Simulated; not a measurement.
## Te2Mo monolayer (2H): optical mode 3 A1' to A1 against strain, fitted and tested on a withheld row

System: Te2Mo monolayer (2H), 1 Mo and 2 Te in the cell. From the study “Te2Mo monolayer (2H): modes against uniaxial strain along a, the zigzag direction, with the width clamped”.

Method: DFT PBEsol, scalar-relativistic, plane waves, PAW; PAW set soft_1. Settings shared by all rows: cutoff 420 eV, 9×9×1 k-mesh. The width is clamped, so the contraction across the strain that a free sheet shows is left out. These are harmonic frequencies at zero temperature: anharmonic shifts, linewidths and thermal expansion are left out. Spin-orbit coupling is left out, which can matter for the heavy elements here. The starting cell was built on a prototype and not taken from a measurement. The PAW files were made for PBE; the program adapts parts of them to the functional of the run, but their partial waves stay those of PBE, an approximation that was not tested in this session. Only the zone centre was solved, so an instability at another wavevector cannot show here.

Optical modes are counted from below at rest and tracked from member to member by their patterns, and modes that stay within 0.3 cm⁻¹ of each other stand once; the cell is clamped and the atoms are relaxed.

The table, with one value held back:

| strain (%) | optical mode 3 A1' to A1 (cm⁻¹) |
| --- | --- |
| -3 | 173.39 |
| -2 | 173.42 |
| -1 | 173.40 |
| 0 | 173.34 |
| 1 | ? |
| 2 | 173.07 |
| 3 | 172.88 |
| 4 | 172.64 |
| 5 | 172.37 |

**Question.** What optical mode 3 A1' to A1 should the row at strain = 1 % hold? Fit a suitable law to the other rows.

**Law.** A mode that keeps its pattern shifts smoothly with strain, linearly at first; a cubic holds the slope and its change. In symbols, ω = c0 + c1 x + c2 x² + c3 x³, x in %, with optical mode 3 A1' to A1 in cm⁻¹.

**Fit.** Least squares on 8 rows gives c0 = 173.337, c1 = -0.088202, c2 = -0.02262 and c3 = 3.1145e-4.

| strain (%) | computed | fit | computed − fit |
| --- | --- | --- | --- |
| -3 | 173.39 | 173.390 | 0.000 |
| -2 | 173.42 | 173.420 | 0.000 |
| -1 | 173.40 | 173.402 | -0.002 |
| 0 | 173.34 | 173.337 | 0.003 |
| 2 | 173.07 | 173.073 | -0.003 |
| 3 | 172.88 | 172.877 | 0.003 |
| 4 | 172.64 | 172.642 | -0.002 |
| 5 | 172.37 | 172.369 | 0.001 |

At zero strain the mode shifts by -0.0882 cm⁻¹, or -0.0509 %, for each percent of strain.

**Prediction.** At strain = 1 % the law predicts 173.226 cm⁻¹. The computed value is 173.22 cm⁻¹, within one unit of its last digit of the prediction. The row lies between fitted rows, so this is an interpolation. The miss is of the size of the rounding of the printed values.

Wall times in the study that this comes from, which may hold more runs than are used here (PBEsol, Te2Mo, 3 atoms, k-mesh 9×9×1, cutoff 420 eV), all on 4 threads of Arm Neoverse V1, shared host:

| run | runs | wall time |
| --- | --- | --- |
| cell relaxation | 2 | 10 to 27 s each |
| DFPT phonons | 9 | 52 to 80 s each |
| relaxation of atoms | 8 | 27 to 35 s each |

[Hosts, paths, dates, database ids (printed as entryN), source tags and the programs' standing remarks are cut or masked in the printed files.]
